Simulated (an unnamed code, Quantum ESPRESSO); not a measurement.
## Al (Fm-3m): electron–phonon coupling with Quantum ESPRESSO

Wanted: phonons, linewidths and couplings of Al (Fm-3m) from a second program.

Main program and level: the unnamed code and Quantum ESPRESSO 7.5; DFT PBE, scalar-relativistic, plane waves, PAW; PAW set soft_1, in the first sound run; inputs show where later runs differ.

### 1. The starting structure

Symmetry: Fm-3m, No. 225, cubic system. Conventional cell: a = 4.050 Å, b = 4.050 Å, c = 4.050 Å, α = 90.00°, β = 90.00°, γ = 90.00°. Nearest to Al lie 12 Al at 2.86 Å.

As a file:

```cif
data_structure
_symmetry_space_group_name_H-M 'Fm-3m'
_symmetry_Int_Tables_number 225
_cell_length_a 4.0496
_cell_length_b 4.0496
_cell_length_c 4.0496
_cell_angle_alpha 90.000
_cell_angle_beta 90.000
_cell_angle_gamma 90.000
_cell_volume 66.41
loop_
_atom_site_label
_atom_site_type_symbol
_atom_site_symmetry_multiplicity
_atom_site_Wyckoff_symbol
_atom_site_fract_x
_atom_site_fract_y
_atom_site_fract_z
_atom_site_occupancy
Al1 Al 4 a 0.00000 0.00000 0.00000 1
```

### 2. Relaxation

The structure is brought to rest under this functional.

Input file input.yaml:

```yaml
crystal:
  lattice:
    - [0.0, 2.024805, 2.024805]
    - [2.024805, 0.0, 2.024805]
    - [2.024805, 2.024805, 0.0]
  atoms:
    - { symbol: Al, position: [0.0, 0.0, 0.0] }
kpoints:
  mp_grid: { grid: [12, 12, 12] }
hamiltonian:
  xc: pbe
  pseudopotentials: { kind: paw, paw: { folder: soft_1 } }
scf:
  occupations: { method: gaussian, width: 0.1 }
output:
  forces: true
  stress: true
  eigenvalues: true
relax:
  adjacent_minimum: "off"
  f_tol: 0.005
  max_steps: 80
  cell: { stress_tol: 0.05 }
```

Command:

```console
> dft run input.yaml --threads 4 --pin off --max-ram 12288MiB --backend cpu --events-out ev --progress --plain --runs-dir out
```

Numbers of over 12 decimals in the logs are rounded to 6 here.

Output:

```text
[the first part of the log is left out]
  E_local      = 10.467189  (includes V_loc(G=0)·N_el)
  E_nonlocal   = 10.008331
  E_hartree    = 0.100924
  E_xc         = -37.669358
  E_vxc        = -29.145304  (∫ρ·V_xc dr)
  E_paw        = -469.405222  (= ΣΔE_a)
  E_vpaw       = -3.495084  (= ΣTr[D̂ρ^β])
  E_aug_tail   = -0.000002  (compensation charges beyond the density's cutoff)
  E_ewald      = -73.468593
  E_smearing   = -0.001614  (= −TS)
  E_closure    = -0.000000  (closes the sum)
  Σ components = -537.511750   (vs F -537.511750, Δ=0.00e0)
--- Forces (eV/Å), atoms counted from 1 ---
  atom   1  Al    -0.00000000     0.00000000     0.00000000
  max |Σ_I F_I| component: 4.37e-33 eV/Å
--- Stress (GPa, compression-positive) ---
       -0.001876       0.000000       0.000000
        0.000000      -0.001876       0.000000
        0.000000       0.000000      -0.001876
  P = ⅓ Tr σ = -0.0019 GPa (-0.019 kbar)
--- Band table (eV; the first three rows and the last of 72) ---
  k-point 0: bands = ["-3.1958", "20.4271", "20.4271", "20.4271", "22.0079", "22.0079"]
  k-point 1: bands = ["-3.0075", "17.8701", "19.8897", "19.8897", "22.6542", "22.8294"]
  k-point 2: bands = ["-2.4441", "14.5320", "19.2086", "19.2086", "22.4705", "23.8530"]
  k-point 71: bands = ["7.0730", "7.0730", "8.0826", "9.0155", "23.6491", "23.6491"]
--- Relaxed structure (3 steps of the walk, 3 accepted, 1 SCFs on fresh bases) ---
  F+E_penalty+E_count = -537.51175033 eV   max|allowed force component| = 0.000e0 eV/Å   (the final SCF, on the basis selected at the relaxed cell)
  cell:  # Å, volume = 16.5313 Å³
    - [0, 2.021896, 2.021896]
    - [2.021896, 0, 2.021896]
    - [2.021896, 2.021896, 0]
  atoms:
    - { symbol: Al, position: [0.0, 0.0, 0.0] }
```

It took 0.85 s on 4 threads of Intel Xeon Platinum 8375C at 2.90GHz (Ice Lake), shared host; peak memory 0.32 GiB.

Relaxation path:

```csv
step,energy less that of the first step (eV),largest force component (eV/Å),pressure (GPa),volume (Å³)
1,0.0000,0.0000,-0.34,16.60
2,-0.0001,0.0000,0.06,16.52
3,-0.0001,0.0000,0.00,16.53
4,-0.0001,0.0000,0.00,16.53
```

The log counts 1 steps on a newly chosen plane-wave basis, not all of them marked here; energy and pressure can jump at such steps.

```csv
"conventional cell, symmetrised",before,after,change
a (Å),4.050,4.044,-0.1 %
b (Å),4.050,4.044,-0.1 %
c (Å),4.050,4.044,-0.1 %
volume (Å³/atom),16.60,16.53,-0.4 %
```

Final coordinates:

```
Al
1.0
     0.00000    2.02190    2.02190
     2.02190    0.00000    2.02190
     2.02190    2.02190    0.00000
Al
1
Direct
  0.00000 0.00000 0.00000
```

This step gave:

```
pressure          : -0.001876 GPa
volume per atom   : 16.53 Å³/atom
metallic on mesh  : yes
gap on the k-mesh : 0 eV
```

The largest force is now zero by symmetry and the largest stress component 0.0019 GPa.

### 3. Ground state with pw.x

ph.x needs a tightly converged ground state on the same k mesh; the cell is that of the step before.

This step: DFT PBE, scalar-relativistic, plane waves, GBRV ultrasoft pseudopotentials (Quantum ESPRESSO 7.5).

Input file pw.in:

```
&CONTROL
  calculation = 'scf'
  prefix      = 'x'
  outdir      = './tmp'
  pseudo_dir  = './pseudo'
  tprnfor     = .true.
  tstress     = .true.
/
&SYSTEM
  ibrav       = 0
  nat         = 1
  ntyp        = 1
  ecutwfc     = 45.0
  ecutrho     = 360.0
  occupations = 'smearing'
  smearing    = 'fd'
  degauss     = 0.00734986
  nbnd        = 8
/
&ELECTRONS
  conv_thr    = 1.0d-11
  mixing_beta = 0.5
/
ATOMIC_SPECIES
 Al     26.9815  Al.upf
CELL_PARAMETERS angstrom
     0.000000000    2.021896280    2.021896280
     2.021896280    0.000000000    2.021896280
     2.021896280    2.021896280    0.000000000
ATOMIC_POSITIONS crystal
 Al     0.000000000   0.000000000   0.000000000
K_POINTS automatic
 12 12 12 0 0 0
```

Command:

```console
> OMP_NUM_THREADS=1 mpirun -n 4 pw.x -nk 4 -in pw.in > pw.x.log
```

Output:

```text
Program PWSCF v.7.5

     This program is part of the open-source Quantum ESPRESSO suite
     for quantum simulation of materials; please cite
         "P. Giannozzi et al., J. Phys.:Condens. Matter 21 395502 (2009);
         "P. Giannozzi et al., J. Phys.:Condens. Matter 29 465901 (2017);
         "P. Giannozzi et al., J. Chem. Phys. 152 154105 (2020);
     in publications or presentations arising from this work. More details at

     Message from routine setup:
     using ibrav=0 with symmetry is DISCOURAGED, use correct ibrav instead

     G-vector sticks info
     --------------------
     sticks:   dense  smooth     PW     G-vecs:    dense   smooth      PW
     Sum         733     361    121                12939     4573     893

     Using Slab Decomposition

     bravais-lattice index     =            0
     lattice parameter (alat)  =       5.4035  a.u.
     unit-cell volume          =     111.5586 (a.u.)^3
     number of atoms/cell      =            1
     number of atomic types    =            1
     number of electrons       =         3.00
     number of Kohn-Sham states=            8
     kinetic-energy cutoff     =      45.0000  Ry
     charge density cutoff     =     360.0000  Ry
     scf convergence threshold =      1.0E-11
     mixing beta               =       0.5000
     number of iterations used =            8  plain     mixing
     Exchange-correlation= SLA  PW   PBE  PBE
                           (   1   4   3   4   0   0   0)

     celldm(1)=   5.403470  celldm(2)=   0.000000  celldm(3)=   0.000000
     celldm(4)=   0.000000  celldm(5)=   0.000000  celldm(6)=   0.000000

     crystal axes: (cart. coord. in units of alat)
               a(1) = (   0.000000   0.707107   0.707107 )
               a(2) = (   0.707107   0.000000   0.707107 )
               a(3) = (   0.707107   0.707107   0.000000 )

     reciprocal axes: (cart. coord. in units 2 pi/alat)
               b(1) = ( -0.707107  0.707107  0.707107 )
               b(2) = (  0.707107 -0.707107  0.707107 )
               b(3) = (  0.707107  0.707107 -0.707107 )

     PseudoPot. # 1 for Al read from file:
     ./pseudo/Al.upf
     Pseudo is Ultrasoft + core correction, Zval =  3.0
     Using radial grid of  893 points,  3 beta functions with:
                l(1) =   0
                l(2) =   1
                l(3) =   2
     Q(r) pseudized with  8 coefficients,  rinner =    0.900   0.900   0.900
                                                       0.900   0.900

     atomic species   valence    mass     pseudopotential
     Al                3.00    26.98150     Al( 1.00)

     48 Sym. Ops., with inversion, found

   Cartesian axes

     site n.     atom                  positions (alat units)
         1        Al     tau(   1) = (   0.0000000   0.0000000   0.0000000  )

     number of k points=    72  Fermi-Dirac smearing, width (Ry)=  0.0073
                       cart. coord. in units 2pi/alat
        k(    1) = (   0.0000000   0.0000000   0.0000000), wk =   0.0011574
        k(    2) = (   0.0589256   0.0589256  -0.0589256), wk =   0.0092593
        k(    3) = (   0.1178511   0.1178511  -0.1178511), wk =   0.0092593
        k(    4) = (   0.1767767   0.1767767  -0.1767767), wk =   0.0092593
        k(    5) = (   0.2357023   0.2357023  -0.2357023), wk =   0.0092593
        k(    6) = (   0.2946278   0.2946278  -0.2946278), wk =   0.0092593
        k(    7) = (  -0.3535534  -0.3535534   0.3535534), wk =   0.0046296
        k(    8) = (   0.1178511   0.0000000  -0.0000000), wk =   0.0069444
        k(    9) = (   0.1767767   0.0589256  -0.0589256), wk =   0.0277778
        k(   10) = (   0.2357023   0.1178511  -0.1178511), wk =   0.0277778
        k(   11) = (   0.2946278   0.1767767  -0.1767767), wk =   0.0277778
        k(   12) = (   0.3535534   0.2357023  -0.2357023), wk =   0.0277778
        k(   13) = (  -0.2946278  -0.4124790   0.4124790), wk =   0.0277778
        k(   14) = (  -0.2357023  -0.3535534   0.3535534), wk =   0.0277778
        k(   15) = (  -0.1767767  -0.2946278   0.2946278), wk =   0.0277778
        k(   16) = (  -0.1178511  -0.2357023   0.2357023), wk =   0.0277778
[...]
k(   65) = (  -0.2357023  -0.4714045   0.7071068), wk =   0.0277778
        k(   66) = (  -0.1767767  -0.4124790   0.6481812), wk =   0.0555556
        k(   67) = (  -0.1178511  -0.3535534   0.5892557), wk =   0.0277778
        k(   68) = (  -0.1178511  -0.4714045   0.7071068), wk =   0.0277778
        k(   69) = (  -0.0589256  -0.4124790   0.6481812), wk =   0.0555556
        k(   70) = (   0.0000000  -0.3535534   0.5892557), wk =   0.0277778
        k(   71) = (  -0.7071068   0.2357023   0.0000000), wk =   0.0138889
        k(   72) = (  -0.7071068   0.3535534   0.0000000), wk =   0.0069444

     Dense  grid:    12939 G-vectors     FFT dimensions: (  36,  36,  36)

     Smooth grid:     4573 G-vectors     FFT dimensions: (  24,  24,  24)

     Initial potential from superposition of free atoms

     starting charge       2.9975, renormalised to       3.0000
     Starting wfcs are    4 randomized atomic wfcs +    4 random wfcs

     Self-consistent Calculation

     iteration #  1     ecut=    45.00 Ry     beta= 0.50
     Davidson diagonalization with overlap
     ethr =  1.00E-02,  avg # of iterations =  6.0

     Threshold (ethr) on eigenvalues was too large:
     Diagonalizing with lowered threshold

     Davidson diagonalization with overlap
     ethr =  2.05E-04,  avg # of iterations =  1.7

     total energy              =      -6.70904447 Ry
     estimated scf accuracy    <       0.00611575 Ry

     iteration #  2     ecut=    45.00 Ry     beta= 0.50
     Davidson diagonalization with overlap
     ethr =  2.04E-04,  avg # of iterations =  1.0

     total energy              =      -6.70867421 Ry
     estimated scf accuracy    <       0.00129848 Ry

     iteration #  3     ecut=    45.00 Ry     beta= 0.50
     Davidson diagonalization with overlap
     ethr =  4.33E-05,  avg # of iterations =  1.4

     total energy              =      -6.70872090 Ry
     estimated scf accuracy    <       0.00000347 Ry

     iteration #  4     ecut=    45.00 Ry     beta= 0.50
     Davidson diagonalization with overlap
     ethr =  1.16E-07,  avg # of iterations =  3.4

     total energy              =      -6.70872134 Ry
     estimated scf accuracy    <       0.00000004 Ry

     iteration #  5     ecut=    45.00 Ry     beta= 0.50
     Davidson diagonalization with overlap
     ethr =  1.27E-09,  avg # of iterations =  1.4

     total energy              =      -6.70872135 Ry
     estimated scf accuracy    <          5.8E-10 Ry

     iteration #  6     ecut=    45.00 Ry     beta= 0.50
     Davidson diagonalization with overlap
     ethr =  1.94E-11,  avg # of iterations =  1.4

     End of self-consistent calculation

          k = 0.0000 0.0000 0.0000 (   537 PWs)   bands (ev):

    -3.2682  20.4906  20.4906  20.4906  21.7666  21.7666  21.7666  24.3358

          k = 0.0589 0.0589-0.0589 (   555 PWs)   bands (ev):

    -3.0796  17.8529  19.8815  19.8815  22.4878  22.6520  22.6520  26.1184

          k = 0.1179 0.1179-0.1179 (   564 PWs)   bands (ev):

    -2.5149  14.5127  19.1708  19.1708  22.3200  23.7022  23.7022  25.0970

          k = 0.1768 0.1768-0.1768 (   570 PWs)   bands (ev):

    -1.5779  11.3237  18.7271  18.7271  22.0948  22.5243  22.5243  26.4597

          k = 0.2357 0.2357-0.2357 (   562 PWs)   bands (ev):

    -0.2751   8.3842  18.5863  18.5863  21.1558  21.1558  22.0723  25.0403

          k = 0.2946 0.2946-0.2946 (   577 PWs)   bands (ev):

     1.3839   5.7348  18.7551  18.7551  20.0547  20.0547  22.3410  23.8446

          k =-0.3536-0.3536 0.3536 (   568 PWs)   bands (ev):

     3.2729   3.5144  19.1547  19.1547  19.3418  19.3418  22.8794  22.9883

          k = 0.1179 0.0000-0.0000 (   556 PWs)   bands (ev):

    -3.0168  18.7310  18.7310  19.0759  21.2000  23.8732  23.8732  24.5678

          k = 0.1768 0.0589-0.0589 (   564 PWs)   bands (ev):

    -2.5776  15.7126  17.8557  19.1409  21.5553  22.6516  24.2751  25.2046

          k = 0.2357 0.1179-0.1179 (   568 PWs)   bands (ev):

    -1.7650  12.4947  17.2870  18.7885  20.5607  23.3961  24.2084  24.7483

          k = 0.2946 0.1768-0.1768 (   571 PWs)   bands (ev):

    -0.5845   9.4808  17.0323  18.5899  19.0258  23.3988  23.8879  25.6049

          k = 0.3536 0.2357-0.2357 (   580 PWs)   bands (ev):

     0.9553   6.7386  17.0942  17.7746  18.6854  22.2282  24.0409  25.3945

          k =-0.2946-0.4125 0.4125 (   570 PWs)   bands (ev):

     2.8376   4.3064  16.8407  17.4734  19.0992  21.3400  24.1230  24.8313

          k =-0.2357-0.3536 0.3536 (   573 PWs)   bands (ev):

     2.1749   5.0786  16.2318  18.1682  19.8359  20.7586  23.6164  25.4081

          k =-0.1768-0.2946 0.2946 (   577 PWs)   bands (ev):

     0.4029   7.6180  15.9526  19.1659  20.4984  20.8855  23.2640  26.3697

          k =-0.1179-0.2357 0.2357 (   572 PWs)   bands (ev):

    -1.0184  10.4508  16.0064  20.2795  20.7255  22.2213  23.1709  25.7832

          k =-0.0589-0.1768 0.1768 (   566 PWs)   bands (ev):

[...]
k =-0.0000-0.1179 0.1179 (   559 PWs)   bands (ev):

[...]
k = 0.2357 0.0000-0.0000 (   564 PWs)   bands (ev):

[...]
k = 0.2946 0.0589-0.0589 (   574 PWs)   bands (ev):

[...]
k = 0.3536 0.1179-0.1179 (   566 PWs)   bands (ev):

[...]
k = 0.4125 0.1768-0.1768 (   573 PWs)   bands (ev):

[...]
k =-0.2357-0.4714 0.4714 (   574 PWs)   bands (ev):

[...]
k =-0.1768-0.4125 0.4125 (   565 PWs)   bands (ev):

[...]
k =-0.1179-0.3536 0.3536 (   575 PWs)   bands (ev):

[...]
k =-0.0589-0.2946 0.2946 (   570 PWs)   bands (ev):

[...]
k = 0.0000-0.2357 0.2357 (   564 PWs)   bands (ev):

[...]
k = 0.3536 0.0000 0.0000 (   576 PWs)   bands (ev):

[...]
k = 0.4125 0.0589-0.0589 (   570 PWs)   bands (ev):

[...]
k = 0.4714 0.1179-0.1179 (   572 PWs)   bands (ev):

[...]
k =-0.1768-0.5303 0.5303 (   562 PWs)   bands (ev):

[...]
k =-0.1179-0.4714 0.4714 (   566 PWs)   bands (ev):

[...]
k =-0.0589-0.4125 0.4125 (   566 PWs)   bands (ev):

[...]
k = 0.0000-0.3536 0.3536 (   574 PWs)   bands (ev):

[...]
k = 0.4714 0.0000-0.0000 (   576 PWs)   bands (ev):

[...]
k = 0.5303 0.0589-0.0589 (   569 PWs)   bands (ev):

[...]
k =-0.1179-0.5893 0.5893 (   572 PWs)   bands (ev):

[...]
k =-0.0589-0.5303 0.5303 (   567 PWs)   bands (ev):

[...]
k = 0.5893 0.0000-0.0000 (   560 PWs)   bands (ev):

[...]
k = 0.0000-0.5893 0.5893 (   572 PWs)   bands (ev):

[...]
k =-0.7071 0.0000 0.0000 (   588 PWs)   bands (ev):

[...]
k = 0.2357 0.1179 0.0000 (   563 PWs)   bands (ev):

[...]
k = 0.2946 0.1768-0.0589 (   569 PWs)   bands (ev):

[...]
k = 0.3536 0.2357-0.1179 (   571 PWs)   bands (ev):

[...]
k = 0.3536 0.1179 0.0000 (   569 PWs)   bands (ev):

[...]
k = 0.4125 0.1768-0.0589 (   569 PWs)   bands (ev):

[...]
k = 0.0000-0.2357 0.3536 (   572 PWs)   bands (ev):

[...]
k = 0.4714 0.1179-0.0000 (   574 PWs)   bands (ev):

[...]
k = 0.0000-0.3536 0.4714 (   561 PWs)   bands (ev):

[...]
k =-0.1179-0.5893 0.7071 (   573 PWs)   bands (ev):

[...]
k =-0.0589-0.5303 0.6482 (   571 PWs)   bands (ev):

[...]
k =-0.0000-0.4714 0.5893 (   574 PWs)   bands (ev):

[...]
k =-0.7071 0.1179-0.0000 (   578 PWs)   bands (ev):

[...]
k =-0.2357-0.4714 0.7071 (   566 PWs)   bands (ev):

     1.6855   9.5994  11.0361  13.2314  20.6483  22.1528  24.1731  30.7122

          k =-0.1768-0.4125 0.6482 (   563 PWs)   bands (ev):

     3.3160   7.5185  10.6620  12.0591  21.4064  22.8189  24.4836  29.8715

          k =-0.1179-0.3536 0.5893 (   564 PWs)   bands (ev):

     5.1453   5.4158  10.8992  11.4257  21.7792  22.2952  26.6267  27.7389

          k =-0.1179-0.4714 0.7071 (   568 PWs)   bands (ev):

     3.8407   8.9026   9.6149  10.5340  19.9883  21.6584  25.9924  30.5894

          k =-0.0589-0.4125 0.6482 (   567 PWs)   bands (ev):

     5.6187   7.0396   8.7952  10.3238  21.0060  23.7629  25.1394  27.8146

          k = 0.0000-0.3536 0.5893 (   567 PWs)   bands (ev):

     5.0323   7.2737   8.7143  10.9786  21.7976  23.8318  24.9385  27.3482

          k =-0.7071 0.2357 0.0000 (   568 PWs)   bands (ev):

     5.8758   7.2445   8.6702  10.2091  19.7657  21.4763  27.8053  28.7076

          k =-0.7071 0.3536 0.0000 (   560 PWs)   bands (ev):

     7.0409   7.0409   8.0768   8.9505  23.6196  23.6196  24.0086  26.0566

     the Fermi energy is     7.7878 ev

!    total energy              =      -6.70872135 Ry
     estimated scf accuracy    <          9.6E-13 Ry
     smearing contrib. (-TS)   =      -0.00092648 Ry
     internal energy E=F+TS    =      -6.70779486 Ry

     The total energy is F=E-TS. E is the sum of the following terms:
     one-electron contribution =       2.97619735 Ry
     hartree contribution      =       0.00835066 Ry
     xc contribution           =      -4.29250092 Ry
     ewald contribution        =      -5.39984195 Ry

     convergence has been achieved in   6 iterations

     Forces acting on atoms (cartesian axes, Ry/au):

     atom    1 type  1   force =     0.00000000    0.00000000    0.00000000

     Total force =     0.000000     Total SCF correction =     0.000000

     Computing stress (Cartesian axis) and pressure

          total   stress  (Ry/bohr**3)                   (kbar)     P=       -0.38
  -0.00000258  -0.00000000   0.00000000           -0.38       -0.00        0.00
  -0.00000000  -0.00000258   0.00000000           -0.00       -0.38        0.00
   0.00000000   0.00000000  -0.00000258            0.00        0.00       -0.38

     Writing all to output data dir ./tmp/x.save/ :
     XML data file, charge density, pseudopotentials, collected wavefunctions

   JOB DONE.
```

This step gave:

* pressure: -0.038 GPa

With these potentials, mesh and smearing the cell is at -0.038 GPa.

[end of part 1 of 4]

[Logs are printed without paths, hosts, clocks, repeated set-up lines and the standing remarks that a program may print on its own settings, such as how far it seeks lower states.]

[Hosts, paths, dates, database ids (printed as entryN), source tags and the programs' standing remarks are cut or masked in the printed files.]
